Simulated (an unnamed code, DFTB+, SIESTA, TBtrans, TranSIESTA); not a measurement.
## 1,5-pentanediamine between two Li chains (relaxed at zero bias, lead layers held): electron transport

Which level of theory is enough for the transmission of 1,5-pentanediamine between two Li chains (relaxed at zero bias, lead layers held)? The current runs along the third cell vector; the first and last atoms are layers of the leads.

Program: SIESTA 5.4.2, the unnamed code, TranSIESTA 5.4.2, TBtrans 5.4.2 and DFTB+ 25.1. Level of theory: PBE, numerical atomic orbitals (DZP), PseudoDojo norm-conserving files converted to PSML; other levels are named step by step, in the first sound run; inputs show where later runs differ. Results are calculated unless marked as measured.

## Step 1: The starting structure

The cell holds 31 atoms: 10 Li, 2 N, 14 H and 5 C. Its edges and angles: a = 11.479 Å, b = 10.253 Å, c = 37.046 Å, α = 90.0°, β = 90.0°, γ = 90.0°. Regions: left electrode layer, 3 atoms (3 Li); scattering region, 25 atoms (4 Li, 2 N, 14 H and 5 C); right electrode layer, 3 atoms (3 Li). Vacuum lies along a and b. The structure's axis is c.

## Step 2: Relaxation with the leads held

Contact distances set the coupling to the leads, so they are relaxed before any transport step; the lead layers are held so that they stay copies of the electrode cell.

File RELAX.fdf:

```
SystemLabel RELAX
NumberOfAtoms 31
NumberOfSpecies 4
%block ChemicalSpeciesLabel
  1 3 Li
  2 7 N
  3 1 H
  4 6 C
%endblock ChemicalSpeciesLabel
LatticeConstant 1.0 Ang
%block LatticeVectors
  11.479104 0.000000 0.000000
  0.000000 10.252609 0.000000
  0.000000 0.000000 37.045518
%endblock LatticeVectors
AtomicCoordinatesFormat Ang
%block AtomicCoordinatesAndAtomicSpecies
  5.739552 5.126305 1.475000 1
  5.739552 5.126305 4.425000 1
  5.739552 5.126305 7.375000 1
  5.739552 5.126305 10.325000 1
  5.739552 5.126305 13.275000 1
  5.386434 4.766691 15.138031 2
  5.055310 3.802494 15.141197 3
  4.570377 5.341483 15.346207 3
  7.257014 4.319559 15.952334 3
  6.723473 5.986111 16.181208 3
  6.387229 4.943639 16.184319 4
  5.480867 3.530511 17.547147 3
  5.821073 4.573724 17.554950 4
  4.945504 5.197154 17.775870 3
  7.744895 4.136550 18.436468 3
  6.868831 4.759401 18.654699 4
  7.207977 5.802431 18.666148 3
  5.967799 3.344524 20.014127 3
  6.306085 4.388389 20.028478 4
  5.427084 5.009429 20.242933 3
  8.229104 3.952043 20.926219 3
  7.352981 4.579086 21.124730 4
  7.687232 5.621800 21.149004 3
  6.792509 4.229658 22.424336 2
  6.511159 3.250000 22.425916 3
  7.513640 4.320130 23.138989 3
  5.739552 5.126305 23.770518 1
  5.739552 5.126305 26.720518 1
  5.739552 5.126305 29.670518 1
  5.739552 5.126305 32.620518 1
  5.739552 5.126305 35.570518 1
%endblock AtomicCoordinatesAndAtomicSpecies
XC.Functional GGA
XC.Authors PBE
PAO.BasisSize DZP
PAO.EnergyShift 0.01 Ry
PAO.SplitNorm 0.15
Mesh.Cutoff 300 Ry
ElectronicTemperature 800 K
Spin non-polarized
MaxSCFIterations 100
SCF.MustConverge false
SCF.DM.Tolerance 0.0002
SCF.H.Tolerance 0.002 eV
SCF.Mixer.Method Pulay
SCF.Mixer.Weight 0.1
SCF.Mixer.History 10
WriteMullikenPop 1
PAO.Polarization.NonPerturbative true
%block kgrid.MonkhorstPack
  1 0 0 0.0
  0 1 0 0.0
  0 0 3 0.0
%endblock kgrid.MonkhorstPack
MD.TypeOfRun Broyden
MD.Steps 40
MD.MaxForceTol 0.05 eV/Ang
MD.MaxDispl 0.15 Ang
Geometry.Must.Converge false
WriteForces true
WriteMDXmol true
%block Geometry.Constraints
  atom [1 -- 3]
  atom [29 -- 31]
%endblock Geometry.Constraints
```

On the command line:

```sh
$ OMP_NUM_THREADS=1 mpirun -n 2 siesta RELAX.fdf > relax.out
```

Numbers of over 12 decimals in the logs are rounded to 6 here.

Output:

```text
[set-up: chosen lines alone; mixer, timer, moment and ruler lines and repeats of a warning are left out throughout]
                           *  WELCOME TO SIESTA  *
reinit: Reading from file RELAX.fdf
reinit: System Label: RELAX
Semicore shell(s) with  2 electrons included in the valence for Li
%block PAO.Basis                 # Define Basis set
# WARNING: This information might be incomplete!
Li                    3                    # Species label, number of l-shells
 n=1   0   1                         # n, l, Nzeta
   2.447
   1.000
 n=2   0   2                         # n, l, Nzeta
   8.986      6.783
   1.000      1.000
 n=2   1   1                         # n, l, Nzeta
   8.986
   1.000
N                     3                    # Species label, number of l-shells
 n=2   0   2                         # n, l, Nzeta
   3.944      2.617
   1.000      1.000
 n=2   1   2                         # n, l, Nzeta
   4.781      3.167
   1.000      1.000
 n=3   2   1                         # n, l, Nzeta
   4.781
   1.000
H                     2                    # Species label, number of l-shells
 n=1   0   2                         # n, l, Nzeta
   5.233      3.529
   1.000      1.000
 n=2   1   1                         # n, l, Nzeta
   5.233
   1.000
C                     3                    # Species label, number of l-shells
 n=2   0   2                         # n, l, Nzeta
   4.484      3.048
   1.000      1.000
 n=2   1   2                         # n, l, Nzeta
   5.436      3.692
   1.000      1.000
 n=3   2   1                         # n, l, Nzeta
   5.436
   1.000
%endblock PAO.Basis
siesta: System type = chain
initatomlists: Number of atoms, orbitals, and projectors:     31   221   206
redata: Spin configuration                          = none
redata: Mesh Cutoff                                 =   300.0000 Ry
redata: Max. number of SCF Iter                     =      100
Total number of electrons:    74.000000
siesta: k-grid: Number of k-points = 2
  [ 1 -- 3 ]
  [ 29 -- 31 ]
                        Begin Broyden opt. move =      0
Attempting to read DM from file... Failed...
InitMesh: MESH = 120 x 108 x 400 = 5184000
InitMesh: Mesh cutoff (required, used) =   300.000   302.029 Ry
[...]
iscf     Eharris(eV)        E_KS(eV)     FreeEng(eV)     dDmax    Ef(eV) dHmax(eV)
   scf:    1    -3554.803956    -3548.742100    -3548.827651  1.922476 -3.488142  4.309289
   scf:    2    -3551.978135    -3550.701166    -3550.789337  0.075375 -3.339899  4.357205
   scf:    3    -3551.451788    -3551.082433    -3551.171489  0.012317 -3.300399  3.832305
   scf:    4    -3553.730763    -3552.900501    -3552.998736  0.165429 -2.878109  0.772254
   scf:    5    -3552.966157    -3552.938047    -3553.036662  0.027625 -2.833802  0.675664
   scf:    6    -3553.040999    -3553.002518    -3553.103367  0.102912 -2.667163  0.318170
   scf:    7    -3553.010095    -3553.010421    -3553.112136  0.037389 -2.623426  0.164948
   scf:    8    -3553.011732    -3553.012757    -3553.114389  0.008805 -2.631026  0.111819
   scf:    9    -3553.013028    -3553.013744    -3553.115698  0.019025 -2.609590  0.089597
   scf:   10    -3553.014228    -3553.014033    -3553.115956  0.002225 -2.611002  0.056519
   scf:   11    -3553.014969    -3553.014613    -3553.116257  0.003059 -2.615321  0.009511
   scf:   12    -3553.014654    -3553.014635    -3553.116268  0.000608 -2.615156  0.007426
[... 88 or more further cycles, with the geometry moves between them ...]
   scf:    2    -3552.836405    -3553.171547    -3553.268240  0.030548 -2.621486  1.328094
   scf:    3    -3553.342376    -3553.333872    -3553.431031  0.028584 -2.619898  0.019220
   scf:    4    -3553.333802    -3553.333843    -3553.431051  0.000417 -2.620285  0.005718
   scf:    5    -3553.333818    -3553.333831    -3553.431053  0.000056 -2.620426  0.003303
   scf:    6    -3553.333832    -3553.333832    -3553.431054  0.000087 -2.620511  0.001296
SCF Convergence by DM+H criterion
max |DM_out - DM_in|         :     0.0000874551
max |H_out - H_in|      (eV) :     0.0012961300
SCF cycle converged after 6 iterations
[...]
siesta: E_KS(eV) =            -3553.3338
[...]
Max    0.060915    constrained
[...]
Begin Broyden opt. move =     12
[...]
InitMesh: MESH = 120 x 108 x 400 = 5184000
InitMesh: Mesh cutoff (required, used) =   300.000   302.029 Ry
[...]
iscf     Eharris(eV)        E_KS(eV)     FreeEng(eV)     dDmax    Ef(eV) dHmax(eV)
   scf:    1    -3553.321815    -3553.336168    -3553.433198  0.008638 -2.617335  0.201120
   scf:    2    -3550.842500    -3552.525212    -3552.619335  0.072107 -2.622590  2.969343
   scf:    3    -3553.383978    -3553.339889    -3553.436892  0.067447 -2.618518  0.041452
   scf:    4    -3553.339765    -3553.339847    -3553.436981  0.001126 -2.620055  0.010301
   scf:    5    -3553.339799    -3553.339826    -3553.436989  0.000128 -2.620491  0.007929
   scf:    6    -3553.339821    -3553.339824    -3553.436991  0.000174 -2.620651  0.004576
   scf:    7    -3553.339840    -3553.339833    -3553.436994  0.000090 -2.620934  0.001868
SCF Convergence by DM+H criterion
max |DM_out - DM_in|         :     0.0000902280
max |H_out - H_in|      (eV) :     0.0018683277
SCF cycle converged after 7 iterations
[...]
siesta: E_KS(eV) =            -3553.3398
[...]
Max    0.038588    constrained
[...]
outcoor: Relaxed atomic coordinates (Ang):
[...]
siesta: Final energy (eV):
siesta:  Band Struct. =   -1656.434487
siesta:       Kinetic =    2566.956163
siesta:       Hartree =    5524.001106
siesta:         Edftu =       0.000000
siesta:       Eso     =       0.000000
siesta:    Ext. field =       0.000000
siesta:         Exch. =    -964.159147
siesta:         Corr. =     -68.291279
siesta:     Bulk bias =       0.000000
siesta:   Exch.-corr. =   -1032.450426
siesta:  Ion-electron =  -14029.205306
siesta:       Ion-ion =    3417.358632
siesta:       Ekinion =       0.000000
siesta: D3 dispersion =       0.000000
siesta:         Total =   -3553.339833
siesta:         Fermi =      -2.620934
siesta: Atomic forces (eV/Ang):
siesta:      1   -0.000002   -0.000047   -0.049174
siesta:      2   -0.000275    0.000317    0.072636
siesta:      3    0.000269   -0.001371   -0.069659
siesta:      4    0.008004    0.011686   -0.016777
siesta:      5    0.025491    0.000670   -0.003096
siesta:      6   -0.019124    0.007833    0.003591
siesta:      7   -0.023928   -0.004507   -0.031433
siesta:      8   -0.017102   -0.007150   -0.038588
siesta:      9   -0.017735    0.017568    0.000249
siesta:     10   -0.002824   -0.015188   -0.007927
siesta:     11   -0.014964   -0.009702   -0.007184
siesta:     12   -0.007176    0.010027    0.001886
siesta:     13   -0.002090    0.002638    0.002890
siesta:     14   -0.001257   -0.012340   -0.003819
siesta:     15   -0.002382    0.002723    0.008605
siesta:     16   -0.003223    0.003511    0.003305
siesta:     17   -0.001773   -0.001307    0.006410
siesta:     18    0.005455    0.014599    0.031621
siesta:     19    0.009871    0.010202    0.010601
siesta:     20    0.011961   -0.000208    0.026756
siesta:     21    0.016835    0.007588    0.028550
siesta:     22    0.017331   -0.001004    0.018554
siesta:     23    0.008701   -0.010120    0.027360
siesta:     24    0.001191   -0.022170    0.004943
siesta:     25    0.009793   -0.019334   -0.007662
siesta:     26    0.011864   -0.005599    0.006439
siesta:     27    0.021097   -0.006864   -0.034698
siesta:     28   -0.036740    0.031289   -0.015772
siesta:     29    0.002671   -0.003562    0.055073
siesta:     30    0.000189    0.000416   -0.072065
siesta:     31    0.000038   -0.000070    0.049073
siesta: ----------------------------------------
siesta:    Tot    0.000166    0.000524    0.000689
[...]
WARNING: BASIS_ENTHALPY and BASIS_HARRIS_ENTHALPY files are deprecated. They will be removed in future releases.
[...]
Mulliken Atomic Populations:
Atom #   charge [q] valence [e]  Species
     1    -0.006781    3.006781  Li
     2    -0.011040    3.011040  Li
     3    -0.034230    3.034230  Li
     4     0.059129    2.940871  Li
     5    -0.117372    3.117372  Li
     6     0.182284    4.817716  N
     7    -0.010725    1.010725  H
     8    -0.014180    1.014180  H
     9    -0.177832    1.177832  H
    10    -0.180036    1.180036  H
    11     0.304140    3.695860  C
    12    -0.200119    1.200119  H
    13     0.414140    3.585860  C
    14    -0.201050    1.201050  H
    15    -0.194017    1.194017  H
    16     0.414371    3.585629  C
    17    -0.194941    1.194941  H
    18    -0.195277    1.195277  H
    19     0.406890    3.593110  C
    20    -0.196316    1.196316  H
    21    -0.195688    1.195688  H
    22     0.294907    3.705093  C
    23    -0.183229    1.183229  H
    24     0.190879    4.809121  N
    25    -0.015859    1.015859  H
    26     0.013995    0.986005  H
    27    -0.102395    3.102395  Li
    28    -0.001648    3.001648  Li
    29    -0.030794    3.030794  Li
    30    -0.011254    3.011254  Li
    31    -0.005949    3.005949  Li
--------------------
 Total    -0.000000
[...]
Job completed
Job completed
```

Relaxation path:

| step | energy less that of the first step (eV) |
| --- | --- |
| 1 | 0.0000 |
| 2 | -0.1190 |
| 3 | -0.1677 |
| 4 | -0.2014 |
| 5 | -0.2275 |
| 6 | -0.2509 |
| 7 | -0.2764 |
| 8 | -0.2947 |
| 9 | -0.2996 |
| 10 | -0.3075 |
| 11 | -0.3155 |
| 12 | -0.3192 |

The atoms that moved most (Å):

| atom | dx | dy | dz | length |
| --- | --- | --- | --- | --- |
| H26 | 0.100 | -0.096 | 0.084 | 0.162 |
| Li5 | 0.044 | -0.001 | -0.126 | 0.133 |
| Li27 | -0.107 | 0.043 | 0.045 | 0.124 |
| N24 | 0.055 | -0.022 | 0.087 | 0.105 |
| H7 | -0.041 | -0.018 | -0.085 | 0.097 |
| H25 | -0.022 | -0.021 | 0.088 | 0.093 |
| H8 | -0.064 | 0.010 | -0.060 | 0.088 |
| Li28 | -0.020 | 0.027 | -0.073 | 0.080 |

This step gave:

| Property | Result |
| --- | --- |
| free energy | -3553.4370 eV |
| Fermi energy | -2.621 eV |
| orbitals | 221 |
| largest force component on a free atom | 0.03859 eV/Å |
| geometry steps | 13 |

The path lists 12 of the run's 13 geometries; the energy of the last one is missing from the table. From the first geometry to the last the energy changes by -0.325 eV.

## Step 3: The same cell by plane waves

This step: PBE, plane waves with PAW; transmission by layers (unnamed code).

Plane waves have no basis tied to the atoms, so this run checks the orbital bases from outside. It uses PAW potentials and a periodic cell whose end atoms stand for the leads. Level: PBE, plane waves with PAW; transmission by layers.

File input.yaml:

```yaml
crystal:
  lattice:
    - [11.4791044118, 0.0, 0.0]
    - [0.0, 10.2526090247, 0.0]
    - [0.0, 0.0, 37.0455183991]
  atoms:
    - { symbol: Li, position: [0.4999999822, 0.5000000476, 0.0398158823] }
    - { symbol: Li, position: [0.4999999822, 0.5000000476, 0.1194476469] }
    - { symbol: Li, position: [0.4999999822, 0.5000000476, 0.1990794115] }
    - { symbol: Li, position: [0.5005033379, 0.5012123532, 0.2799096433] }
    - { symbol: Li, position: [0.5038336469, 0.499934441, 0.3549503129] }
    - { symbol: "N", position: [0.4656171924, 0.4654015735, 0.4069356009] }
    - { symbol: H, position: [0.436778438, 0.3690778711, 0.4064151325] }
    - { symbol: H, position: [0.3925551053, 0.5219851732, 0.4126457936] }
    - { symbol: H, position: [0.6313915563, 0.4203834259, 0.4289326892] }
    - { symbol: H, position: [0.5846606979, 0.5857330036, 0.4354049045] }
    - { symbol: C, position: [0.5546152188, 0.4821636282, 0.4360642656] }
    - { symbol: H, position: [0.4771113804, 0.3429664496, 0.4734422549] }
    - { symbol: C, position: [0.5080842381, 0.4465775544, 0.4737645024] }
    - { symbol: H, position: [0.4296417118, 0.5078958514, 0.4797452137] }
    - { symbol: H, position: [0.6771396323, 0.4030625323, 0.4979938417] }
    - { symbol: C, position: [0.598747237, 0.4643456832, 0.5039816155] }
    - { symbol: H, position: [0.6299677782, 0.5678065774, 0.5041838099] }
    - { symbol: H, position: [0.5195282312, 0.324903938, 0.5411981983] }
    - { symbol: C, position: [0.5503365706, 0.4285918046, 0.5415473546] }
    - { symbol: H, position: [0.4721248173, 0.4897459525, 0.5477362235] }
    - { symbol: H, position: [0.7212787885, 0.3871591037, 0.5640277054] }
    - { symbol: C, position: [0.6424237674, 0.4462369216, 0.5712021349] }
    - { symbol: H, position: [0.670612308, 0.5503922674, 0.5723795481] }
    - { symbol: "N", position: [0.5965593401, 0.41036567, 0.6076612499] }
    - { symbol: H, position: [0.5653169745, 0.3149324744, 0.6077381002] }
    - { symbol: H, position: [0.6632355538, 0.4119958503, 0.6268791255] }
    - { symbol: Li, position: [0.4906474644, 0.504158608, 0.642883921] }
    - { symbol: Li, position: [0.4982326863, 0.5026625741, 0.7193212283] }
    - { symbol: Li, position: [0.4999999822, 0.5000000476, 0.8009205779] }
    - { symbol: Li, position: [0.4999999822, 0.5000000476, 0.8805523425] }
    - { symbol: Li, position: [0.4999999822, 0.5000000476, 0.9601841071] }
kpoints:
  mp_grid: { grid: [1, 1, 3] }
hamiltonian:
  xc: pbe
scf:
  occupations: { method: fermi_dirac, width: 0.05 }
output:
  transmission:
    leads: [[0, 1]]
    e_range: [-2.0, 2.0]
    de: 0.05
    kmesh: [1, 1]
    reduced_basis: true
  write_potential: true
  write_density: true
  volumetric_format: npy
```

On the command line:

```sh
$ dft run input.yaml --threads 2 --pin off --max-ram 4096MiB --backend cpu --events-out ev --progress --plain --runs-dir out
```

Output:

```text
Engine: dft, x86_64-unknown-linux-gnu
Pseudopotentials: kind: paw
Pseudopotential: Li, paw, valence charge 3, recommended cutoff 420 eV (normal), Li.paw
Pseudopotential: N, paw, valence charge 5, recommended cutoff 420 eV (normal), N.paw
Pseudopotential: H, paw, valence charge 1, recommended cutoff 420 eV (normal), H.paw
Pseudopotential: C, paw, valence charge 4, recommended cutoff 420 eV (normal), C.paw
Functional definition: PBE
  parameter kappa = 0.804
  parameter beta = 0.066725
  exchange = pbe_x(kappa = kappa, mu = beta*pi^2/3)
  correlation = pbe_c(beta = beta)
Error: memory limit exceeded: the `transmission` phase of `transmission` needs 4.48 GiB against the run's memory maximum of 4.00 GiB; largest carriers: transmission 3.78 GiB, source scf tables 0.38 GiB, unmodelled-tail allowance 0.30 GiB, source scf state 0.01 GiB; the layers of output.transmission grow with the square of the cell's cross-section: a lower cutoff or a narrower output.transmission.e_range takes less, and so, most of all in a narrow cell, does a wider de; where no e_range is typed, a fill by count is planned with a gap of 40 thermal energies
with nothing else changed it takes a maximum of at least 4.49 GiB, with nothing to spare, and 4.93 GiB leaves up to a tenth: --max-ram 4.93GiB where that set the maximum, else more of the term that did, and with no share typed, where 4.93 GiB is over 0.88 of the host's memory or its container's limit, a share of 0.88 or more that holds the maximum too (--max-ram-frac F), where one does; The budget is ten elevenths of [...]
`transmission` follows the SCF: where the deck gives it k-points, a mesh or a band count of its own, those are what to reduce (not on a resume, whose deck is fixed)
```

Run time: 2.9 s. Hardware: 2 threads; peak memory 0.42 GiB.

The input was rejected at the start.

The program's message: “Error: memory limit exceeded: the `transmission` phase of `transmission` needs 4.48 GiB against the run's memory maximum of 4.00 GiB; largest carriers: transmission 3.78 GiB, source scf tables 0.38 Gi …”

[end of part 1 of 4]

[Logs are printed without paths, hosts, clocks, repeated set-up lines and the standing remarks that a program may print on its own settings, such as how far it seeks lower states.]

[Hosts, paths, dates, database ids (printed as entryN), source tags and the programs' standing remarks are cut or masked in the printed files.]

[The hand estimate by Mott's formula is printed only where it lies within 25 % of the full integral.]
